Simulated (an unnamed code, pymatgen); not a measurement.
**TaIn: calculated diffraction lines**

Space group R-3m (no. 166), a = 3.0432 Å, c = 14.7676 Å.

```
site  atom    x    y    z
  3b    Ta  2/3  1/3  5/6
  3a    In    0    0    0
```

The structure is made up (other elements in a known structure type) and was relaxed with DFT (r2SCAN) in that symmetry; it need not be stable.

Predict the lines for neutrons of λ = 2.52 Å (absorption by In left out), 10° to 90° (all lines), with no thermal factor.

```csv
2θ (°),d (Å),I,hkl
29.662,4.9225,7.9,003
58.110,2.5945,7.2,101
61.013,2.4821,100.0,012
61.585,2.4613,32.9,006
71.947,2.1450,79.5,104
79.696,1.9664,4.7,015
```

The strongest lines are 012 at 61.01°, 104 at 71.95° and 006 at 61.59°. These are simulated lines (pymatgen; kinematic powder neutron diffraction, constant wavelength, bound coherent scattering lengths of natural elements, Lorentz factor 1/(sin² θ cos θ), nuclear scattering alone). In this Laue class inequivalent planes fall at the same angle; a line is named by one strong member, which may differ between radiations.

Intensity goes as |F|² × multiplicity × Lorentz factor, with F = Σ b exp(−B s²) × Σ exp 2πi(hx + ky + lz) over the elements, s = sin θ/λ (b in fm):

| hkl | s (Å⁻¹) | Ta: b·T × phase sum | In: b·T × phase sum | abs F | m | L | I |
| --- | --- | --- | --- | --- | --- | --- | --- |
| 012 | 0.201 | 6.91 × (3.00) | 4.07 × (3.00) | 32.9 | 6 | 4.5 | 100.0 |
| 104 | 0.233 | 6.91 × (3.00) | 4.07 × (3.00) | 32.9 | 6 | 3.6 | 79.5 |
| 006 | 0.203 | 6.91 × (3.00) | 4.07 × (3.00) | 32.9 | 2 | 4.4 | 32.9 |

For 012, |F| is 100 % of what all atoms in phase would give; for 006 it is 100 %.

Measured cost of the runs behind these results (TaIn), all on 4 threads of Arm Neoverse N1, shared host:

| program | run | level | atoms | k-mesh | cutoff | wall time |
| --- | --- | --- | --- | --- | --- | --- |
| pymatgen | neutron powder pattern | – | – | – | – | 2.1 s |
| unnamed code | cell relaxation | r2SCAN | 2 | 8×8×8 | 500 eV | 63 s |

[Logs are printed without paths, hosts, clocks, repeated set-up lines and the standing remarks that a program may print on its own settings, such as how far it seeks lower states.]

[A formula made up here can match a known compound.]
